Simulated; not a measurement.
# Simulated STM of Al(331), part 2 of 3

What would an STM show on Al(331) at several biases?

Plane-wave DFT, PBE, built-in PAW (the session's first sound run).

So far, work function, upper face (eV): step 2 (relaxing the slab) 3.99.

## (3) Band densities for the images

This step: plane-wave DFT, PBE, built-in PAW; Tersoff-Hamann images.

In the Tersoff-Hamann model the current follows the density of the states between the Fermi level and the bias, at the tip's place. That density is a faint tail, so the mesh is dense, empty bands are added and converged tightly, and narrow windows give the spectrum.

input.yaml

```yaml
crystal:
  lattice:
    - [2.86378246, 0.0, 0.0]
    - [-1.43189123, 6.24146918, 0.0]
    - [0.0, 0.0, 25.3622034996]
  atoms:
    - { symbol: Al, position: [0.05263158, 0.10526316, 0.3351443813] }
    - { symbol: Al, position: [0.736842105, 0.47368421, 0.3717789632] }
    - { symbol: Al, position: [0.42105263, 0.84210526, 0.4084135452] }
    - { symbol: Al, position: [0.1053890656, 0.2107349005, 0.4445394117] }
    - { symbol: Al, position: [0.7920692484, 0.5807036616, 0.4830027485] }
    - { symbol: Al, position: [0.4738909348, 0.9478266418, 0.5177442602] }
    - { symbol: Al, position: [0.1612627014, 0.3191063316, 0.5541071184] }
    - { symbol: Al, position: [0.846600667, 0.6901468269, 0.5955908511] }
    - { symbol: Al, position: [0.5283537488, 0.052044102, 0.6269401373] }
    - { symbol: Al, position: [0.2066893053, 0.4084711291, 0.6616087294] }
kpoints:
  mp_grid: { grid: [22, 10, 1] }
hamiltonian:
  xc: pbe
scf:
  occupations: { method: fermi_dirac, width: 0.05 }
  convergence: { dr2_threshold: 1.0e-09 }
  n_extra_bands: 22
efield:
  axis: 3
  dipole_correction: true
  ramp_position: 0.97
  ramp_width: 0.06
output:
  band_densities:
    - { e_range: [-0.3, 0] }
    - { e_range: [-1.0, 0] }
    - { e_range: [-2.0, 0] }
    - { e_range: [0, 0.3] }
    - { e_range: [0, 1.0] }
    - { e_range: [0, 2.0] }
    - { e_range: [-2.0, -1.8] }
    - { e_range: [-1.8, -1.6] }
    - { e_range: [-1.6, -1.4] }
    - { e_range: [-1.4, -1.2] }
    - { e_range: [-1.2, -1.0] }
    - { e_range: [-1.0, -0.8] }
    - { e_range: [-0.8, -0.6] }
    - { e_range: [-0.6, -0.4] }
    - { e_range: [-0.4, -0.2] }
    - { e_range: [-0.2, 0.0] }
    - { e_range: [0.0, 0.2] }
    - { e_range: [0.2, 0.4] }
    - { e_range: [0.4, 0.6] }
    - { e_range: [0.6, 0.8] }
    - { e_range: [0.8, 1.0] }
    - { e_range: [1.0, 1.2] }
    - { e_range: [1.2, 1.4] }
    - { e_range: [1.4, 1.6] }
    - { e_range: [1.6, 1.8] }
    - { e_range: [1.8, 2.0] }
  band_residual_tolerance: 0.0001
  dos: { projected: true, e_range: [-5, 4] }
  write_potential: true
  write_density: true
  volumetric_format: npy
```

Launch:

```bash
$ dft run input.yaml --threads 2 --pin off --max-ram 3072MiB --backend cpu --events-out ev --progress --plain --runs-dir out
```

Numbers of over 12 decimals in the logs are rounded to 6 here.

The program printed:

```text
[...]
Crystal: 10 atoms, lattice volume = 453.329 Å³
Basis set: ecut = 420 eV, 8849 PW (Γ)
Bands: 37, of which v1, the nominal top of the filled ones, is band 15 counted from 1 (14 counted from 0)
Symmetry: 1 space group operations
[...]
k-points: 112 of 220 (time reversal used)
[...]
SCF iter   1: F=—  HF=-5372.848672 eV  |F-HF|=—  |Δ(HF+E_count)|=         —  Δρ=1.22e-3  dr2=4.25e-2  ethr=1.77e-3  p=-0.003 e·Å  D=-1.12e-3 V/Å  ΔV_dip=0.03 eV  dr2_dipole=2.09e-3  V_vac-E_F(+/−)=3.99/3.96 eV  ⟨swp⟩=8.4  Hψ=24306  notcnv=0  defer=891
[...]
SCF iter   7: F=-5372.846777 eV  HF=-5372.846777 eV  |F-HF|=5.26e-10  |Δ(HF+E_count)|=   1.59e-8  Δρ=3.02e-7  dr2=9.14e-10  ethr=3.33e-12  p=0.002 e·Å  D=7.27e-4 V/Å  ΔV_dip=-0.02 eV  dr2_dipole=1.79e-11  V_vac-E_F(+/−)=3.99/4.01 eV  ⟨swp⟩=24.8  Hψ=38528  notcnv=0
SCF 1 converged in 7 iterations: F = -5372.846777 eV  dr2 = 9.14e-10
[...]
WARN: The output density's exchange-correlation potential varies sharply where the density is thin. Do not read a vacuum level from v_tot or v_xc, or from such a field of the output density. On a cell that repeats whose density bears no net charge and no dipole along the vacuum's axis use v_es (v_loc + v_h of the components); under efield.dipole_correction with no amplitude use v_es + v_field, which holds any externa [...]
SCF converged after 7 iterations
Free energy (F): -5372.846777 eV
[...]
Internal energy: -5372.813266 eV  (E = F + TS)
E sigma→0 (E₀):  -5372.830021 eV
Entropy (-TS):   -0.033512 eV (-3.351 meV/atom)
Fermi energy:    0.410365 eV
Dipole field:    D = 0.000731 V/Å  (p = 0.001831 e·Å, saw-weighted, corrected)
Work function:   Φ+ = 3.9890 eV   Φ− = 4.0076 eV
[...]
--- Band table (eV; the first three rows and the last of 112) ---
  k-point 0: bands = [... 11 lower, -1.6926, -1.6429, -0.6020, 0.9310, 1.0089, 1.6921, 3.4110, 3.4474, ... 18 higher]
  k-point 1: bands = [... 11 lower, -2.1416, -1.2327, -0.4944, 0.5689, 1.2598, 1.9008, 2.9847, 3.0865, ... 18 higher]
  k-point 2: bands = [... 11 lower, -2.0755, -1.0498, -0.2594, 0.4264, 1.2576, 1.8301, 2.2927, 2.5946, ... 18 higher]
  k-point 111: bands = [... 11 lower, -1.2283, -0.5405, -0.5370, -0.2250, -0.2160, 0.5788, 0.8309, 1.0169, ... 18 higher]
--- Band densities, each state counted as filled ---
  window                                       electrons  max residual (eV)  cut levels
  e_range: [-0.3, 0]                            1.309091             9.6e-6           0
  e_range: [-1, 0]                              4.290909             9.6e-6           0
  e_range: [-2, 0]                              8.345455             9.6e-6           0
  e_range: [0, 0.3]                             1.500000             4.4e-5           0
  e_range: [0, 1]                               5.027273             4.9e-5           0
  e_range: [0, 2]                               9.672727             4.9e-5           0
  e_range: [-2, -1.8]                           0.927273             5.0e-6           0
  e_range: [-1.8, -1.6]                         0.763636             6.7e-6           0
  e_range: [-1.6, -1.4]                         0.763636             6.0e-6           0
  e_range: [-1.4, -1.2]                         0.809091             6.3e-6           0
  e_range: [-1.2, -1]                           0.790909             5.8e-6           0
  e_range: [-1, -0.8]                           0.754545             5.9e-6           0
  e_range: [-0.8, -0.6]                         0.745455             6.6e-6           0
  e_range: [-0.6, -0.4]                         0.972727             6.6e-6           0
  e_range: [-0.4, -0.2]                         0.909091             6.7e-6           0
  e_range: [-0.2, 0]                            0.909091             9.6e-6           0
  e_range: [0, 0.2]                             0.809091             4.4e-5           0
  e_range: [0.2, 0.4]                           1.090909             4.1e-5           0
  e_range: [0.4, 0.6]                           1.118182             4.9e-5           0
  e_range: [0.6, 0.8]                           0.936364             3.5e-5           0
  e_range: [0.8, 1]                             1.072727             3.4e-5           0
  e_range: [1, 1.2]                             0.927273             3.5e-5           0
  e_range: [1.2, 1.4]                           0.881818             3.3e-5           0
  e_range: [1.4, 1.6]                           0.909091             3.5e-5           0
  e_range: [1.6, 1.8]                           0.927273             3.4e-5           0
  e_range: [1.8, 2]                             1.000000             3.4e-5           0
```

Elapsed: 80 s, on 2 threads of Intel Xeon 6975P-C (Granite Rapids), shared host; peak memory 2.2 GiB; 2.6 min of CPU time.

In the SCF lines HF is the Harris–Foulkes energy and dr2 the Hartree energy of the density residual, in eV; the loop may stop once dr2 is under the threshold and the program's other checks hold. Hψ counts applications of the Hamiltonian.

Numbers from this step:

* energy at zero smearing: -5372.8300 eV
* work function, upper face: 3.989 eV
* dipole along the normal: 0.001831 e·Å
* decay constant at -0.3 V: 1.175 Å⁻¹
* decay constant at -1 V: 1.163 Å⁻¹
* decay constant at -2 V: 1.193 Å⁻¹
* decay constant at +0.3 V: 1.089 Å⁻¹
* decay constant at +1 V: 1.004 Å⁻¹
* decay constant at +2 V: 0.9120 Å⁻¹

Tip height over the top atom over a1 and a2. Constant current at the density 4.792e-04 e/Å^3, sample bias +2 V.

Values in Å, 12 rows by 16 columns, each cell a mean:
```
2.97 2.97 2.98 2.98 2.98 2.98 2.99 2.99 2.99 2.99 2.98 2.98 2.98 2.98 2.97 2.97
2.98 2.99 2.99 3.00 3.01 3.01 3.01 3.02 3.01 3.01 3.00 3.00 2.99 2.98 2.98 2.98
3.15 3.16 3.17 3.18 3.18 3.19 3.19 3.19 3.19 3.18 3.17 3.16 3.15 3.15 3.14 3.14
3.39 3.40 3.41 3.42 3.42 3.43 3.43 3.42 3.42 3.41 3.40 3.39 3.38 3.37 3.37 3.38
3.59 3.60 3.61 3.62 3.62 3.62 3.62 3.62 3.61 3.60 3.59 3.58 3.57 3.57 3.57 3.58
3.72 3.73 3.74 3.75 3.75 3.75 3.74 3.74 3.73 3.72 3.71 3.70 3.70 3.70 3.70 3.71
3.78 3.79 3.79 3.80 3.80 3.79 3.79 3.78 3.77 3.76 3.75 3.74 3.74 3.75 3.76 3.77
3.76 3.76 3.77 3.77 3.77 3.76 3.75 3.74 3.73 3.72 3.71 3.71 3.72 3.72 3.73 3.74
3.66 3.67 3.67 3.67 3.66 3.65 3.64 3.63 3.62 3.61 3.61 3.61 3.61 3.62 3.64 3.65
3.49 3.49 3.49 3.49 3.48 3.47 3.46 3.45 3.44 3.43 3.43 3.44 3.45 3.46 3.47 3.48
3.27 3.28 3.27 3.27 3.26 3.25 3.24 3.23 3.23 3.23 3.23 3.23 3.24 3.25 3.26 3.27
3.07 3.07 3.07 3.07 3.06 3.06 3.06 3.05 3.05 3.05 3.06 3.06 3.06 3.06 3.07 3.07
```
Columns: a1 from 0 to 0.95; rows upwards: a2 from 0 to 0.978.

Tip height over the top atom over a1 and a2. Constant current at the density 1.741e-05 e/Å^3, sample bias -0.3 V.

Values in Å, 12 rows by 16 columns, each cell a mean:
```
3.18 3.18 3.18 3.18 3.19 3.19 3.19 3.19 3.19 3.19 3.19 3.19 3.19 3.18 3.18 3.18
3.04 3.05 3.06 3.07 3.08 3.09 3.09 3.09 3.09 3.09 3.08 3.07 3.06 3.05 3.04 3.04
3.06 3.08 3.10 3.12 3.13 3.14 3.15 3.15 3.14 3.12 3.11 3.09 3.07 3.06 3.05 3.05
3.24 3.26 3.28 3.30 3.32 3.32 3.32 3.32 3.30 3.28 3.26 3.24 3.22 3.21 3.21 3.22
3.44 3.46 3.49 3.50 3.51 3.52 3.51 3.50 3.48 3.45 3.43 3.41 3.39 3.39 3.40 3.41
3.60 3.62 3.64 3.65 3.66 3.65 3.64 3.63 3.60 3.58 3.56 3.54 3.53 3.54 3.55 3.57
3.70 3.72 3.73 3.74 3.74 3.73 3.71 3.70 3.67 3.65 3.63 3.62 3.62 3.64 3.65 3.68
3.74 3.75 3.76 3.76 3.75 3.74 3.73 3.71 3.68 3.67 3.66 3.65 3.66 3.68 3.70 3.72
3.71 3.72 3.72 3.72 3.71 3.70 3.68 3.66 3.65 3.64 3.63 3.64 3.65 3.66 3.68 3.70
3.63 3.63 3.63 3.63 3.61 3.60 3.59 3.58 3.57 3.56 3.56 3.57 3.58 3.60 3.61 3.62
3.50 3.50 3.49 3.49 3.48 3.47 3.46 3.46 3.45 3.45 3.46 3.46 3.47 3.48 3.49 3.49
3.32 3.32 3.32 3.32 3.31 3.31 3.31 3.31 3.31 3.31 3.31 3.31 3.32 3.32 3.32 3.32
```
Columns: a1 from 0 to 0.95; rows upwards: a2 from 0 to 0.978.

Tip height over the top atom over a1 and a2. Constant current at the density 6.484e-05 e/Å^3, sample bias -1 V.

Values in Å, 12 rows by 16 columns, each cell a mean:
```
3.13 3.13 3.13 3.13 3.13 3.13 3.13 3.13 3.13 3.13 3.13 3.13 3.13 3.13 3.13 3.13
3.03 3.03 3.04 3.04 3.05 3.06 3.06 3.06 3.06 3.06 3.05 3.04 3.04 3.03 3.03 3.03
3.10 3.11 3.12 3.13 3.14 3.15 3.15 3.15 3.15 3.14 3.13 3.12 3.11 3.10 3.09 3.10
3.29 3.31 3.32 3.33 3.34 3.34 3.34 3.34 3.33 3.32 3.31 3.29 3.28 3.28 3.28 3.28
3.49 3.50 3.51 3.52 3.53 3.53 3.53 3.52 3.51 3.50 3.48 3.47 3.46 3.46 3.46 3.47
3.63 3.65 3.66 3.66 3.67 3.67 3.66 3.65 3.63 3.62 3.61 3.60 3.59 3.60 3.61 3.62
3.71 3.72 3.73 3.74 3.74 3.73 3.72 3.71 3.70 3.69 3.68 3.67 3.67 3.68 3.69 3.70
3.73 3.74 3.75 3.75 3.74 3.74 3.73 3.71 3.70 3.69 3.68 3.68 3.68 3.69 3.71 3.72
3.69 3.70 3.70 3.70 3.69 3.68 3.67 3.66 3.65 3.64 3.64 3.64 3.65 3.66 3.67 3.68
3.59 3.59 3.59 3.59 3.58 3.57 3.56 3.55 3.55 3.54 3.54 3.55 3.56 3.57 3.58 3.58
3.44 3.44 3.44 3.44 3.43 3.42 3.42 3.41 3.41 3.41 3.41 3.41 3.42 3.43 3.43 3.44
3.26 3.26 3.26 3.26 3.25 3.25 3.25 3.25 3.24 3.25 3.25 3.25 3.25 3.26 3.26 3.26
```
Columns: a1 from 0 to 0.95; rows upwards: a2 from 0 to 0.978.

Tip height over the top atom over a1 and a2. Constant current at the density 1.065e-04 e/Å^3, sample bias -2 V.

Ten even steps from '_' (2.95 Å) to '@' (3.77 Å):
```
........................................
________________________________________
________________________________________
________________________________________
........................................
::::::::----------------::::::::::::::::
========================================
++++++++++**********++++++++++++++++++++
**######################****************
##%%%%%%%%%%%%%%%%%%%%%%################
%%%%%%@@@@@@@@@@@@%%%%%%%%%%%%%%%%%%%%%%
@@@@@@@@@@@@@@@@@@@@@@@@@@@@@@@@@@@@@@@@
@@@@@@@@@@@@@@@@@@@@@@@@@@@@@@@@@@@@@@@@
@@@@@@@@@@@@@@@@@@@@@@@@@@@@@@@@@@@@@@@@
@@@@@@@@@@@@@@@@@@@@@@@@@@@@@@@@@@@@@@@@
@@@@@@@@@@@@@@@@@@@@@@%%%%%%%%%%@@@@@@@@
%%%%%%%%%%%%%%%%%%%%%%%%%%%%%%%%%%%%%%%%
########################################
****************************************
++++++++++++++++++++++++++++++++++++++++
========================================
--------------------::::----------------
........................................
```
Columns: a1 from 0 to 0.95; rows upwards: a2 from 0 to 0.978.

Density over a1 and a2. Constant height 3.5 Å over the top atom, sample bias +0.3 V.

Values in units of 1e-5 e/Å³, 12 rows by 16 columns, each cell a mean:
```
1.6 1.6 1.6 1.6 1.6 1.6 1.6 1.6 1.6 1.6 1.6 1.6 1.6 1.6 1.6 1.6
1.2 1.2 1.3 1.3 1.3 1.3 1.3 1.3 1.3 1.3 1.3 1.3 1.3 1.2 1.2 1.2
1.2 1.3 1.3 1.4 1.4 1.4 1.4 1.4 1.4 1.4 1.3 1.3 1.2 1.2 1.2 1.2
1.8 1.9 1.9 2.0 2.1 2.1 2.1 2.1 2.0 1.9 1.9 1.8 1.7 1.7 1.7 1.7
3.0 3.1 3.3 3.4 3.4 3.5 3.4 3.3 3.2 3.0 2.9 2.8 2.7 2.7 2.7 2.8
4.6 4.8 5.0 5.1 5.2 5.1 5.0 4.8 4.6 4.4 4.2 4.1 4.0 4.0 4.1 4.3
5.9 6.1 6.3 6.4 6.4 6.3 6.1 5.9 5.6 5.3 5.2 5.1 5.1 5.2 5.4 5.6
6.3 6.5 6.6 6.7 6.6 6.4 6.2 6.0 5.7 5.5 5.4 5.3 5.4 5.5 5.8 6.0
5.6 5.7 5.8 5.7 5.6 5.5 5.3 5.1 4.9 4.8 4.8 4.8 4.9 5.0 5.2 5.4
4.3 4.3 4.4 4.3 4.2 4.1 4.0 3.9 3.8 3.8 3.8 3.8 3.9 4.0 4.1 4.2
3.0 3.1 3.0 3.0 3.0 2.9 2.9 2.8 2.8 2.8 2.8 2.8 2.9 2.9 3.0 3.0
2.1 2.1 2.1 2.1 2.1 2.1 2.1 2.1 2.0 2.0 2.1 2.1 2.1 2.1 2.1 2.1
```
Columns: a1 from 0 to 0.95; rows upwards: a2 from 0 to 0.978.

The local density of states 4 A over the top atom by energy, zero at the Fermi level; values in e/(Å³ eV):

```
energy (eV)  mean over the cell  over Al (atom 10)
      -1.90              9.1e-6             1.9e-5
      -1.70              1.0e-5             2.0e-5
      -1.50              1.2e-5             2.4e-5
      -1.30              1.5e-5             3.1e-5
      -1.10              1.3e-5             2.6e-5
      -0.90              1.8e-5             3.5e-5
      -0.70              1.4e-5             2.4e-5
      -0.50              2.9e-5             4.6e-5
      -0.30              2.1e-5             3.5e-5
      -0.10              1.9e-5             3.3e-5
       0.10              3.1e-5             5.3e-5
       0.30              5.7e-5             1.1e-4
       0.50              7.6e-5             1.5e-4
       0.70              5.5e-5             1.0e-4
       0.90              1.2e-4             2.1e-4
       1.10              1.2e-4             2.0e-4
       1.30              7.8e-5             1.4e-4
       1.50              1.1e-4             1.8e-4
       1.70              1.4e-4             2.4e-4
       1.90              1.8e-4             2.3e-4
```

States from -0.3 to 0 eV. Planar mean of the window's density against height over the top atom:

```
height over the top atom (Å)  planar mean of the window's density (e/Å³)
                        1.50                                     0.00151
                        1.75                                      9.1e-4
                        2.00                                      5.3e-4
                        2.25                                      3.1e-4
                        2.50                                      1.7e-4
                        2.75                                      9.8e-5
                        3.00                                      5.5e-5
                        3.25                                      3.1e-5
                        3.50                                      1.7e-5
                        3.75                                      9.7e-6
                        4.00                                      5.4e-6
                        4.25                                      3.0e-6
                        4.50                                      1.7e-6
                        4.75                                      9.1e-7
                        5.00                                      5.1e-7
                        5.25                                      2.8e-7
                        5.50                                      1.5e-7
                        5.75                                      8.5e-8
                        6.00                                      4.7e-8
                        6.25                                      2.6e-8
                        6.50                                      1.4e-8
                        6.75                                      7.8e-9
                        7.00                                      4.2e-9
```

Projected DOS per atom over height of the atomic layer and energy from the Fermi level. Layers: Al Al Al Al Al Al Al Al Al Al from below.

Values in states/eV, 22 rows by 10 columns, each cell a mean:
```
0.607 0.570 0.531 0.529 0.498 0.500 0.518 0.538 0.552 0.569
0.440 0.438 0.370 0.403 0.390 0.383 0.401 0.380 0.434 0.417
0.644 0.587 0.428 0.498 0.459 0.469 0.514 0.437 0.572 0.608
0.580 0.494 0.382 0.423 0.435 0.431 0.431 0.377 0.479 0.552
0.748 0.549 0.479 0.517 0.498 0.496 0.509 0.482 0.551 0.714
0.552 0.482 0.370 0.404 0.361 0.362 0.398 0.383 0.463 0.529
0.504 0.426 0.372 0.351 0.352 0.358 0.354 0.371 0.413 0.490
0.646 0.576 0.446 0.418 0.388 0.391 0.417 0.449 0.551 0.639
0.634 0.577 0.460 0.405 0.408 0.408 0.396 0.451 0.557 0.635
0.513 0.446 0.385 0.352 0.383 0.381 0.359 0.391 0.427 0.507
0.543 0.471 0.417 0.391 0.430 0.429 0.393 0.422 0.456 0.532
0.525 0.389 0.357 0.382 0.347 0.353 0.371 0.379 0.373 0.482
0.456 0.392 0.353 0.354 0.366 0.366 0.355 0.353 0.370 0.450
0.480 0.424 0.321 0.333 0.379 0.383 0.346 0.319 0.399 0.478
0.500 0.410 0.326 0.342 0.351 0.361 0.344 0.324 0.385 0.496
0.429 0.438 0.402 0.384 0.363 0.363 0.388 0.397 0.433 0.434
0.408 0.377 0.368 0.355 0.352 0.354 0.357 0.373 0.376 0.408
0.495 0.435 0.410 0.383 0.382 0.384 0.384 0.414 0.431 0.490
0.326 0.303 0.323 0.312 0.318 0.315 0.316 0.331 0.302 0.319
0.353 0.345 0.360 0.308 0.318 0.318 0.308 0.361 0.337 0.347
0.285 0.324 0.360 0.311 0.335 0.332 0.309 0.357 0.322 0.283
0.251 0.287 0.288 0.269 0.282 0.281 0.270 0.285 0.288 0.245
```
Columns: height of the atomic layer (Å) from 8.5 to 16.8 (not evenly spaced); rows upwards: energy from the Fermi level (eV) from -4.97 to 3.92.

Band density in the cb plane at fractional x = 0.105, with atoms of Al within 0.2 Å of it.

Ten steps, logarithmic in the rise over the least value, from '0' (0.00 × 1e-2 Å⁻³) to '9' (1.24 × 1e-2 Å⁻³), each cell a mean:
```
12457899998888888889999888888876543210000000
12346788888888988889999888998876543210000000
01234667788889998889999889999876532210000000
01123456778999998899998999999876543210000000
00123456788999999999988998899876543211000000
00123456788998889999988899888887765321000000
00123456789988889999988899888998876432100000
01123567888888889999888888888999987542100000
01234567888888888998888998888889998642100000
01235678888888888888888889888778998643100000
12345788888888999888887689999878998643100000
12356789998889888888886679999999998643100000
12467899999999767888887789989999987542100000
13468999899999766888899999888999876532100000
23568997789999877888889988888888765431100000
13568997788888998888888888888887764321000000
13468999998888888888998888888887654321000000
```
Columns run along c (16.0 Å, from fractional 0.23 to 0.86 of the cell), rows up along b (6.4 Å). Atoms in or near the plane, at fractional coordinates: Al at (0.34, 0.11), Al at (0.44, 0.21), Al at (0.55, 0.32).

Band density in the cb plane at fractional x = 0.105, with atoms of Al within 0.2 Å of it.

Ten steps, logarithmic in the rise over the least value, from '0' (0.00 × 1e-2 Å⁻³) to '9' (4.05 × 1e-2 Å⁻³), each cell a mean:
```
12457899999889988888998878899887543210000000
12356788888889988889998888999876543210000000
01235677788889998889998888999876543210000000
01234556778889998889988899998876543210000000
00123456788999889999888998888876654321000000
00123456789998889999888899888887765321000000
00123457889998888999888899988898876432100000
01123567889988888999888889889999987542100000
01234567888888888898889998899889998643100000
01235678888888888888899899999878998653100000
12345788888888999888887789999878998653110000
12356889998889888888886679999999998643100000
13467899999999767888887789999999987542100000
23568999899999766898889998888999876532100000
23578997789999878998889988888888765431100000
23578997789999999988888888888887764321000000
13568999999989998888998878888887654211000000
```
Columns run along c (16.0 Å, from fractional 0.23 to 0.86 of the cell), rows up along b (6.4 Å). Atoms in or near the plane, at fractional coordinates: Al at (0.34, 0.11), Al at (0.44, 0.21), Al at (0.55, 0.32).

Band density in the cb plane at fractional x = 0.105, with atoms of Al within 0.2 Å of it.

Values in Å⁻³, 9 rows by 16 columns, each cell a mean:
```
0.002 0.015 0.045 0.049 0.055 0.044 0.037 0.052 0.040 0.044 0.054 0.020 0.003 0.000 0.000 0.000
0.001 0.005 0.016 0.031 0.050 0.048 0.043 0.053 0.048 0.054 0.047 0.014 0.003 0.000 0.000 0.000
0.000 0.002 0.011 0.035 0.053 0.048 0.055 0.048 0.046 0.047 0.041 0.017 0.005 0.001 0.000 0.000
0.000 0.002 0.016 0.051 0.050 0.040 0.052 0.044 0.040 0.055 0.051 0.042 0.016 0.002 0.000 0.000
0.000 0.004 0.022 0.053 0.040 0.037 0.048 0.052 0.048 0.055 0.052 0.056 0.035 0.004 0.000 0.000
0.001 0.007 0.028 0.046 0.042 0.048 0.046 0.052 0.029 0.063 0.044 0.040 0.040 0.005 0.000 0.000
0.002 0.017 0.049 0.051 0.056 0.028 0.042 0.047 0.026 0.057 0.053 0.053 0.024 0.003 0.000 0.000
0.003 0.032 0.046 0.039 0.063 0.031 0.048 0.046 0.047 0.041 0.044 0.034 0.010 0.001 0.000 0.000
0.003 0.031 0.056 0.046 0.057 0.050 0.048 0.047 0.037 0.034 0.049 0.026 0.005 0.001 0.000 0.000
```
Columns run along c (16.0 Å, from fractional 0.23 to 0.86 of the cell), rows up along b (6.4 Å). Atoms in or near the plane, at fractional coordinates: Al at (0.34, 0.11), Al at (0.44, 0.21), Al at (0.55, 0.32).

By hand: a state at energy E under a flat barrier decays with κ = 0.512 √(barrier in eV) Å⁻¹. For the window at +0.3 V the mean barrier is 3.99 − (+0.15) = 3.84 eV, so κ = 1.00 Å⁻¹ for states at the zone centre; the fit gives 1.09 Å⁻¹. It is larger, as for states with momentum along the surface, which decay faster.

Over the biases and setpoints the corrugation runs from 0.74 to 0.92 Å.

(Continued in part 3 of 3.)

[Logs are printed without paths, hosts, clocks, repeated set-up lines and the standing remarks that a program may print on its own settings, such as how far it seeks lower states.]

[Hosts, paths, dates, database ids (printed as entryN), source tags and the programs' standing remarks are cut or masked in the printed files.]
